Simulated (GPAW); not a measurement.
# Core-hole calculation of the N K edge in Cr3SnN (Pm-3m)

What does one-electron theory with a core hole give for the N K edge of Cr3SnN (Pm-3m)?

Calculated with GPAW 26.7.0; X-ray absorption from dipole matrix elements to empty bands, plane-wave PAW LDA.

## Step 1: The structure

The structure is cubic, space group Pm-3m (No. 221). Conventional cell: a = 3.937 Å, b = 3.937 Å, c = 3.937 Å, α = 90.00°, β = 90.00°, γ = 90.00°. Nearest to Sn lie 12 Cr at 2.78 Å. Nearest to Cr lie 2 N at 1.97 Å. Nearest to N lie 6 Cr at 1.97 Å. Farther neighbours and most contacts between anions are not listed.

Coordinates:

```cif
data_structure
_symmetry_space_group_name_H-M 'Pm-3m'
_symmetry_Int_Tables_number 221
_cell_length_a 3.9369
_cell_length_b 3.9369
_cell_length_c 3.9369
_cell_angle_alpha 90.000
_cell_angle_beta 90.000
_cell_angle_gamma 90.000
_cell_volume 61.02
loop_
_atom_site_label
_atom_site_type_symbol
_atom_site_symmetry_multiplicity
_atom_site_Wyckoff_symbol
_atom_site_fract_x
_atom_site_fract_y
_atom_site_fract_z
_atom_site_occupancy
Sn1 Sn 1 a 0.00000 0.00000 0.00000 1
Cr1 Cr 3 c 0.50000 0.50000 0.00000 1
N1 N 1 b 0.50000 0.50000 0.50000 1
```

## Step 2: The field without a hole

The ground state comes first: it tells whether the system has a gap, which decides how the excited electron is treated.

Contents of scf.py:

```python
import numpy as np
from ase import Atoms
from ase.parallel import parprint, paropen
from gpaw import GPAW, PW, FermiDirac, Mixer, MixerDif, setup_paths
from gpaw.test import gen
setup_paths.insert(0, '.')
gen('N', name='nch1s', xcname='LDA', corehole=(1, 0, 0), write_xml=True)
from gpaw.mpi import world
world.barrier()

atoms = Atoms('SnCr3N',
    cell=[[3.936886, 0, 0],
     [0, 3.936886, 0],
     [0, 0, 3.936886]],
    scaled_positions=[[0, 0, 0],
     [0.5, 0.5, 0],
     [0, 0.5, 0.5],
     [0.5, 0, 0.5],
     [0.5, 0.5, 0.5]],
    magmoms=[0.0, 3.0, -3.0, 3.0, 0.0],
    pbc=True)
atoms.calc = calc = GPAW(legacy_gpaw=True, mode=PW(500, force_complex_dtype=True), xc='LDA', setups={4: 'nch1s'},
    kpts={'size': (6, 6, 6), 'gamma': True}, occupations=FermiDirac(0.05),
    charge=0, mixer=MixerDif(0.05, 8, 50), maxiter=150,
    convergence={'density': 0.0001, 'eigenstates': 1e-6}, txt='scf.txt')
energy = atoms.get_potential_energy() + calc.get_reference_energy()
ef = calc.get_fermi_level()
out = dict(energy=energy, fermi=ef, forces=atoms.get_forces().tolist(), magmoms=atoms.get_magnetic_moments().tolist())
parprint(f'all-electron energy {energy:.4f} eV, Fermi level {ef:.4f} eV')
ev = np.array([[calc.get_eigenvalues(k, s) for k in range(len(calc.get_ibz_k_points()))] for s in range(calc.get_number_of_spins())])
out['homo'], out['lumo'], out['counts'] = ev[ev < ef].max(), ev[ev > ef].min(), sorted(set((ev < ef).sum((0, 2)).tolist()))
out['filled'] = (ev[:, 0] < ef).sum(1).tolist()
import json
with paropen('out.json', 'w') as f:
    json.dump(out, f)
```

Started as:

```bash
$ OMP_NUM_THREADS=1 mpirun -n 4 gpaw python scf.py
```

Numbers of over 12 decimals in the logs are rounded to 6 here.

The log of the run:

```text
Input parameters:
  convergence: {density: 0.0001,
                eigenstates: 1e-06}
  kpts: {gamma: True,
         size: (6, 6, 6)}
  maxiter: 150
  mixer: {backend: pulay,
          beta: 0.05,
          method: difference,
          nmaxold: 8,
          weight: 50}
  mode: {ecut: 500.0,
         force_complex_dtype: True,
         name: pw}
  occupations: {fixmagmom: False,
                name: fermi-dirac,
                width: 0.05}
  setups: {4: nch1s}

Initialize ...

[... PAW data sets ...]

Reference energy: -254916.511340  # eV

Spin-polarized calculation.
Initial magnetic moment: 3.000000

[... convergence settings ...]
Symmetries present (total): 16
  [... symmetry matrices ...]

216 k-points: 6 x 6 x 6 Monkhorst-Pack grid + [1/12,1/12,1/12]
40 k-points in the irreducible part of the Brillouin zone
       k-points in crystal coordinates                weights
   0:     0.00000000    0.00000000    0.00000000          1/216
   1:     0.00000000    0.16666667    0.00000000          4/216
   2:     0.00000000    0.16666667    0.16666667          4/216
   3:     0.00000000    0.33333333    0.00000000          4/216
   4:     0.00000000    0.33333333    0.16666667          8/216
   5:     0.00000000    0.33333333    0.33333333          4/216
   6:     0.00000000    0.50000000    0.00000000          2/216
   7:     0.00000000    0.50000000    0.16666667          4/216
   8:     0.00000000    0.50000000    0.33333333          4/216
   9:     0.00000000    0.50000000    0.50000000          1/216
          ...
  39:     0.50000000    0.50000000    0.50000000          1/216

Wave functions: Plane wave expansion
  Cutoff energy: 500.000 eV
  Number of coefficients (min, max): 1534, 1596
  Pulay-stress correction: 0.000000 eV/Ang^3 (de/decut=0.000000)
  Using FFTW library
  Wavefunction extrapolation:
    Improved wavefunction reuse through dual PAW basis

Occupation numbers: Fermi-Dirac:
  width: 0.0500  # eV

Eigensolver
   Davidson(niter=2)

Densities:
  Coarse grid: 21*21*21 grid
  Fine grid: 42*42*42 grid
  Total Charge: 0.000000

Density mixing:
  Method: difference
  Backend: pulay
  Linear mixing parameter: 0.05
  old densities: 8
  Width of damping distribution: 1.1
  Damping of long wavelength oscillations: 50

[... Hamiltonian set-up ...]
Number of atoms: 5
Number of atomic orbitals: 40
Number of bands in calculation: 28
Number of valence electrons: 37
Bands to converge: occupied

... initialized

Initializing position-dependent things.

Density initialized from atomic densities
Creating initial wave functions:
  28 bands from LCAO basis set

Positions:
   0 Sn     0.000000    0.000000    0.000000    ( 0.0000,  0.0000,  0.0000)
   1 Cr     1.968443    1.968443    0.000000    ( 0.0000,  0.0000,  3.0000)
   2 Cr     0.000000    1.968443    1.968443    ( 0.0000,  0.0000, -3.0000)
   3 Cr     1.968443    0.000000    1.968443    ( 0.0000,  0.0000,  3.0000)
   4 N      1.968443    1.968443    1.968443    ( 0.0000,  0.0000,  0.0000)

Unit cell:
           periodic     x           y           z      points  spacing
  1. axis:    yes    3.936886    0.000000    0.000000    21     0.1875
  2. axis:    yes    0.000000    3.936886    0.000000    21     0.1875
  3. axis:    yes    0.000000    0.000000    3.936886    21     0.1875

  Lengths:   3.936886   3.936886   3.936886
  Angles:   90.000000  90.000000  90.000000

Effective grid spacing dv^(1/3) = 0.1875

iter:   1   -47.446720                   +2.9927
iter:   2   -47.139581   -0.83  -1.25    +2.1184
iter:   3   -46.008943   -0.48  -1.32    +1.1631
iter:   4   -46.037528   -1.06  -1.63    +1.0651
iter:   5   -46.039037   -1.79  -1.64    +0.9755
iter:   6   -45.996944   -1.89  -1.82    +0.8315
iter:   7   -46.009413   -2.35  -2.32    +0.6356
iter:   8   -46.027760   -2.47  -2.38    +0.3553
iter:   9   -46.030764   -2.83  -2.26    +0.3173
iter:  10   -46.027393c  -2.83  -2.24    +0.2492
[... 107 further cycles ...]
iter: 118   -46.007350c  -5.50  -3.55    +0.2296
iter: 119   -46.007354c  -5.70  -3.58    +0.2328
iter: 120   -46.007346c  -5.82  -3.59    +0.2301
iter: 121   -46.007355c  -5.84  -3.60    +0.2308
iter: 122   -46.007335c  -5.92  -3.69    +0.2339
iter: 123   -46.007315c  -5.78  -3.80    +0.2293
iter: 124   -46.007309c  -5.97  -3.69    +0.2297
iter: 125   -46.007281c  -5.64  -3.93    +0.2311
iter: 126   -46.007303c  -5.87  -4.00    +0.2290
iter: 127   -46.007297c  -6.27c -4.03c   +0.2282

Converged after 127 iterations.

Dipole moment: (0.000000, 0.000000, -0.000000) |e|*Ang

Total magnetic moment: (0.000000, 0.000000, 0.228162)
Local magnetic moments:
   0 Sn ( 0.000000,  0.000000, -0.005048)
   1 Cr ( 0.000000,  0.000000,  0.177907)
   2 Cr ( 0.000000,  0.000000, -0.131876)
   3 Cr ( 0.000000,  0.000000,  0.177907)
   4 N  ( 0.000000,  0.000000, -0.003566)

Energy contributions relative to reference atoms: (reference = -254916.511340)

Kinetic:        -31.368049
Potential:      +17.062859
External:        +0.000000
XC:             -31.923331
Entropy (-ST):   -0.053214
Local:           +0.247830
SIC:             +0.000000
--------------------------
Free energy:    -46.033904
Extrapolated:   -46.007297

Spin contamination: 0.160436 electrons
Showing only first 2 kpts
                      Up                     Down
 Kpt  Band  Eigenvalues  Occupancy  Eigenvalues  Occupancy
  0    16     10.74887    0.95355     10.92038    0.39934
  0    17     10.86336    0.67529     10.92038    0.39934
  0    18     11.23115    0.00133     11.28922    0.00042
  0    19     11.29567    0.00037     11.35548    0.00011

  1    16     10.53698    0.99930     10.58061    0.99832
  1    17     10.60306    0.99737     10.65167    0.99308
  1    18     10.64700    0.99369     10.82060    0.83025
  1    19     11.27422    0.00056     11.30105    0.00033

Fermi level: 10.89997

No gap
No difference between direct/indirect transitions

Forces in eV/Ang:
  0 Sn    0.00000    0.00000    0.00000
  1 Cr   -0.00000    0.00000    0.00000
  2 Cr    0.00000    0.00000    0.00000
  3 Cr   -0.00000    0.00000    0.00000
  4 N     0.00000    0.00000    0.00000
Scalar-relativistic atomic LDA calculation for N (Nitrogen, Z=7)
Core hole in 1s state (1s occupation: 2.0)
300 radial gridpoints.
|------------------------------------------------|
|------------------------------------------------|
[... the atom generator's iteration count ...]

Energy contributions:
-------------------------
Kinetic:      +53.816217
XC:            -6.142385
Potential:   -101.727472
-------------------------
Total:        -54.053639

state      eigenvalue         ekin         rmax
-----------------------------------------------
1s^2.0 :   -14.019608    21.782698        0.149
2s^2.0 :    -0.676924     2.368146        1.016
2p^3.0 :    -0.265967     1.838177        0.965
-----------------------------------------------
(units: Bohr and Hartree)

Generating PAW setup
Kinetic energy of the core from tauc = 43.592016
Cutoffs:
rc(s)=1.140
rc(p)=1.000
rc(d)=1.090
rc(vbar)=1.120
rc(comp)=1.090
rc(nct)=1.140

Kinetic energy of the core states: 43.565395
Charge: 0.0
Core electrons: 2.0
Valence electrons: 5.0
Pseudo-core charge: 0.013034
Shape function alpha=8.417
Pseudo-electron charge 5.012684
state    eigenvalue         norm
--------------------------------
2s(2) :    -0.676924     1.071713
*s    :     0.323076
2p(3) :    -0.265967     0.952074
*p    :     0.734033
*d    :     0.000000
--------------------------------

Diagonalizing with gridspacing h=0.050

state   all-electron     PAW
-------------------------------
2s:      -0.676924    -0.677975
2p:      -0.265967    -0.268121
*d:                    0.048644
*f:                    0.076426
-------------------------------
all-electron energy -254962.5186 eV, Fermi level 10.9000 eV
```

Run time: 1.9 min. Hardware: 4 MPI ranks of Intel Xeon Platinum 8488C (Sapphire Rapids), shared host; peak memory 0.27 GiB; 7.5 min of CPU time.

The mesh shows no gap, so the system is treated as a metal and the core electron is put at the Fermi level (neutral cell).

## Step 3: Spectrum without a core hole, N atom 5

Without a hole the spectrum is the empty density of states of the right symmetry on the absorber, weighted by matrix elements. It needs only the small cell and serves as the baseline. The data set with a hole of occupation 0 only carries the core orbital.

The absorber has 6 Cr at 1.97 Å (octahedral, site symmetry m-3m).

Contents of xas.py:

```python
import numpy as np
from ase import Atoms
from ase.parallel import parprint, paropen
from gpaw import GPAW, PW, FermiDirac, Mixer, MixerDif, setup_paths
from gpaw.test import gen
setup_paths.insert(0, '.')
gen('N', name='nch1s', xcname='LDA', corehole=(1, 0, 0), write_xml=True)
from gpaw.mpi import world
world.barrier()

atoms = Atoms('SnCr3N',
    cell=[[3.936886, 0, 0],
     [0, 3.936886, 0],
     [0, 0, 3.936886]],
    scaled_positions=[[0, 0, 0],
     [0.5, 0.5, 0],
     [0, 0.5, 0.5],
     [0.5, 0, 0.5],
     [0.5, 0.5, 0.5]],
    magmoms=[0.0, 3.0, -3.0, 3.0, 0.0],
    pbc=True)
atoms.calc = calc = GPAW(legacy_gpaw=True, mode=PW(500, force_complex_dtype=True), xc='LDA', setups={4: 'nch1s'},
    kpts={'size': (9, 9, 9), 'gamma': True}, occupations=FermiDirac(0.1),
    charge=0, mixer=MixerDif(0.05, 8, 50), maxiter=150,
    convergence={'density': 0.0001, 'eigenstates': 1e-6}, txt='scf.txt')
energy = atoms.get_potential_energy() + calc.get_reference_energy()
ef = calc.get_fermi_level()
out = dict(energy=energy, fermi=ef, forces=atoms.get_forces().tolist(), magmoms=atoms.get_magnetic_moments().tolist())
parprint(f'all-electron energy {energy:.4f} eV, Fermi level {ef:.4f} eV')
ev = np.array([[calc.get_eigenvalues(k, s) for k in range(len(calc.get_ibz_k_points()))] for s in range(calc.get_number_of_spins())])
out['homo'], out['lumo'], out['counts'] = ev[ev < ef].max(), ev[ev > ef].min(), sorted(set((ev < ef).sum((0, 2)).tolist()))
out['filled'] = (ev[:, 0] < ef).sum(1).tolist()

from ase.units import Ha
from gpaw.xas import dipole_matrix_elements
nb = int(calc.get_number_of_electrons() / 2) + 55
top, nb = nb, nb + 8 + nb // 12
nscf = calc.fixed_density(kpts={'size': (6, 6, 6), 'gamma': True}, nbands=nb,
    convergence={'bands': top, 'eigenstates': 5e-3}, maxiter=60, txt='nscf.txt')
cell = atoms.cell.array
ops = [cell.T @ U.T @ np.linalg.inv(cell.T) for U in nscf.wfs.kd.symmetry.op_scc]
E = np.arange(-25, 34, 0.1)
fwhm = np.interp(E, [4, 25], [0.9, 3.5])
Y, X, zero, highest = 0, 0, 1e9, 1e9
for spin in range(nscf.get_number_of_spins()):
    wfs = nscf.wfs
    mine = wfs.bd.get_slice()  # this rank's bands
    A = dipole_matrix_elements(wfs.setups[4])
    eps = np.zeros((wfs.kd.nibzkpts, nb))
    d = np.zeros((3, A.shape[1], wfs.kd.nibzkpts, nb), complex)
    for kpt in wfs.kpt_u:
        if kpt.s == spin and 4 in kpt.P_ani:
            eps[kpt.k, mine] = kpt.eps_n * Ha
            d[:, :, kpt.k, mine] = (kpt.weight * wfs.nspins / 2) ** 0.5 * np.inner(A, kpt.P_ani[4])
    world.sum(eps)
    world.sum(d)
    T = np.einsum('amkn,bmkn->abkn', d, d.conj()).real
    T = sum(np.einsum('ai,ijkn,bj->abkn', R, T, R) for R in ops) / len(ops)
    empty = eps > ef
    zero, highest = min(zero, eps[empty].min()), min(highest, eps[:, top - 1].min())
    lines = [(eps, T, empty)] if spin == 0 else lines + [(eps, T, empty)]
for eps, T, empty in lines:
    f = np.einsum('aakn->akn', T).reshape(3, -1)
    x = eps.ravel() - zero
    w = np.interp(x, E, fwhm) / 2.35482
    g = np.exp(-0.5 * ((E[:, None] - x) / w) ** 2) / (w * (2 * np.pi) ** 0.5)
    Y = Y + (f * empty.ravel()) @ g.T
    X = X + (f * ~empty.ravel()) @ g.T
out.update(E=E.round(2).tolist(), xas=Y.tolist(), xes=X.tolist(), zero=zero, valid=highest - zero, nk=len(eps), nb=nb)
for i in range(0, len(E), 10):
    parprint(f'{E[i]:7.2f}', *(f'{v:10.3e}' for v in Y[:, i]))
import json
with paropen('out.json', 'w') as f:
    json.dump(out, f)
```

Started as:

```bash
$ OMP_NUM_THREADS=1 mpirun -n 4 gpaw python xas.py
```

The log of the run:

```text
Input parameters:
  convergence: {density: 0.0001,
                eigenstates: 1e-06}
  kpts: {gamma: True,
         size: (9, 9, 9)}
  maxiter: 150
  mixer: {backend: pulay,
          beta: 0.05,
          method: difference,
          nmaxold: 8,
          weight: 50}
  mode: {ecut: 500.0,
         force_complex_dtype: True,
         name: pw}
  occupations: {fixmagmom: False,
                name: fermi-dirac,
[...]
2s:      -0.676924    -0.677975
2p:      -0.265967    -0.268121
*d:                    0.048644
*f:                    0.076426
-------------------------------
all-electron energy -254962.5209 eV, Fermi level 10.9100 eV
 -25.00 4.138e-252 4.191e-252 4.191e-252
 -24.00 2.319e-242 2.352e-242 2.352e-242
 -23.00 8.277e-233 8.403e-233 8.403e-233
 -22.00 1.881e-223 1.911e-223 1.911e-223
[...]
32.00  2.228e-04  2.228e-04  2.228e-04
  33.00  2.273e-04  2.273e-04  2.273e-04
[key lines of the parts left out:]
Converged after 110 iterations.
Dipole moment: (-0.000000, -0.000000, -0.000000) |e|*Ang
Free energy:    -46.118195
Fermi level: 10.91003
```

Wall time 3.1 min (4 MPI ranks); peak memory 0.41 GiB.

The N K spectrum, N atom 5, no core hole (energy from the lowest empty level; intensity scaled to a mean of 1 over the first 20 eV):

```
E (eV)  intensity
  -2.0       0.00
  -1.5       0.00
  -1.0       0.00
  -0.5       0.02
   0.0       0.10
   0.5       0.32
   1.0       1.06
   1.5       2.15
   2.0       2.24
   2.5       1.79
   3.0       1.55
   3.5       1.84
   4.0       1.95
   4.5       1.47
   5.0       1.10
   5.5       0.74
   6.0       0.62
   6.5       0.82
   7.0       1.15
   7.5       1.47
   8.0       1.58
   8.5       1.39
   9.0       1.06
   9.5       0.78
  10.0       0.57
  10.5       0.46
  11.0       0.47
  11.5       0.58
  12.0       0.74
  12.5       0.92
  13.0       1.07
  13.5       1.16
  14.0       1.16
  14.5       1.13
  15.0       1.07
  15.5       0.98
  16.0       0.84
  16.5       0.66
  17.0       0.50
  17.5       0.40
  18.0       0.38
  18.5       0.40
  19.0       0.45
  19.5       0.51
  20.0       0.57
  20.5       0.62
  21.0       0.64
  21.5       0.64
  22.0       0.62
  22.5       0.59
  23.0       0.56
  23.5       0.54
  24.0       0.54
  24.5       0.57
  25.0       0.63
  25.5       0.69
  26.0       0.76
  26.5       0.80
  27.0       0.81
  27.5       0.80
  28.0       0.76
  28.5       0.72
  29.0       0.68
  29.5       0.65
```

Main maxima below 24 eV (height): 1.8 eV (2.33), 3.8 eV (1.98), 7.9 eV (1.58), 13.8 eV (1.17) and 21.3 eV (0.65). A K edge sees empty p states; the first features are N p mixed into the empty d states of the Cr neighbours, and the broad ones above probably into the cations' higher empty bands.

The same matrix elements for filled bands give the N K emission of N atom 5 (ground-state approximation; energy from the lowest empty level, largest value 1):

```
E (eV)  emission
-24.00      0.00
-23.25      0.00
-22.50      0.00
-21.75      0.00
-21.00      0.00
-20.25      0.00
-19.50      0.00
-18.75      0.00
-18.00      0.00
-17.25      0.00
-16.50      0.00
-15.75      0.00
-15.00      0.00
-14.25      0.00
-13.50      0.00
-12.75      0.00
-12.00      0.00
-11.25      0.00
-10.50      0.00
 -9.75      0.02
 -9.00      0.05
 -8.25      0.04
 -7.50      0.37
 -6.75      0.81
 -6.00      0.97
 -5.25      0.87
 -4.50      0.34
 -3.75      0.14
 -3.00      0.06
 -2.25      0.02
 -1.50      0.05
 -0.75      0.14
  0.00      0.05
  0.75      0.00
  1.50      0.00
  2.25      0.00
  3.00      0.00
```

Emission maxima: -5.8 eV (1.00) and -0.8 eV (0.14).

## Step 4: Reference energy of the supercell

The photon energy needs a difference of total energies, so the cell and mesh of the coming hole run are first run without a hole.

Edit scf.py of step 2 so:

```diff
@@ -10,15 +10,20 @@
 
-atoms = Atoms('SnCr3N',
-    cell=[[3.936886, 0, 0],
-     [0, 3.936886, 0],
-     [0, 0, 3.936886]],
+atoms = Atoms('Sn2Cr6N2',
+    cell=[[3.936886, 0, 3.936886],
+     [0, 3.936886, 3.936886],
+     [-3.936886, 0, 3.936886]],
     scaled_positions=[[0, 0, 0],
+     [0.5, 0, 0.5],
+     [0, 0.5, 0.5],
      [0.5, 0.5, 0],
-     [0, 0.5, 0.5],
-     [0.5, 0, 0.5],
-     [0.5, 0.5, 0.5]],
-    magmoms=[0.0, 3.0, -3.0, 3.0, 0.0],
+     [0, 0.5, 0],
+     [0.5, 0.5, 0.5],
+     [0.5, 0, 0],
+     [0, 0, 0.5],
+     [0.25, 0.5, 0.75],
+     [0.75, 0.5, 0.25]],
+    magmoms=[0.0, 0.0, 3.0, 3.0, -3.0, -3.0, 3.0, 3.0, 0.0, 0.0],
     pbc=True)
-atoms.calc = calc = GPAW(legacy_gpaw=True, mode=PW(500, force_complex_dtype=True), xc='LDA', setups={4: 'nch1s'},
-    kpts={'size': (6, 6, 6), 'gamma': True}, occupations=FermiDirac(0.05),
+atoms.calc = calc = GPAW(legacy_gpaw=True, mode=PW(500, force_complex_dtype=True), xc='LDA', setups={8: 'nch1s'},
+    kpts={'size': (5, 5, 5), 'gamma': True}, occupations=FermiDirac(0.1),
     charge=0, mixer=MixerDif(0.05, 8, 50), maxiter=150,
```

Started as:

```bash
$ OMP_NUM_THREADS=1 mpirun -n 4 gpaw python scf.py
```

The log of the run:

```text
Input parameters:
  convergence: {density: 0.0001,
                eigenstates: 1e-06}
  kpts: {gamma: True,
         size: (5, 5, 5)}
  maxiter: 150
  mixer: {backend: pulay,
          beta: 0.05,
          method: difference,
          nmaxold: 8,
          weight: 50}
  mode: {ecut: 500.0,
         force_complex_dtype: True,
         name: pw}
  occupations: {fixmagmom: False,
                name: fermi-dirac,
                width: 0.1}
  setups: {8: nch1s}

Initialize ...

[... PAW data sets ...]

Reference energy: -509833.022679  # eV

Spin-polarized calculation.
[...]
iter: 148   -92.071122c  -4.75  -3.88    +0.1767
iter: 149   -92.036781   -5.52  -3.54    +0.1768
iter: 150   -92.051349c  -5.38  -3.64    +0.1802

Did not converge!

Here are some tips:

1) Make sure the geometry and spin-state is physically sound.
2) Use less aggressive density mixing.
3) Solve the eigenvalue problem more accurately at each scf-step.
4) Use a smoother distribution function for the occupation numbers.
5) Try adding more empty states.
6) Use enough k-points.
7) Don't let your structure optimization algorithm take too large steps.
8) Solve the Poisson equation more accurately.
9) Better initial guess for the wave functions.

See details here:

Errorcode: 42
```

Wall time 4.6 min (4 MPI ranks); peak memory 0.27 GiB.

The run stopped without converging, so none of its numbers is a property of the system.

The iterations didn't settle within their limit, so this step gives no result.

(Part 1 of 2 ends here.)

[Banner, clock and machine lines of the logs are left out without a mark of their own.]

[Logs are printed without paths, hosts, clocks, repeated set-up lines and the standing remarks that a program may print on its own settings, such as how far it seeks lower states.]

[Hosts, paths, dates, database ids (printed as entryN), source tags and the programs' standing remarks are cut or masked in the printed files.]

[Lists of maxima count a maximum above −3 eV only where it reaches 4 % of the highest in the window and stands out from its surroundings by 2 % of it (1.5 % where it reaches 55 %); shoulders and weaker maxima are passed over, and of the rest the first, up to two pre-edge ones and the few strongest are named.]
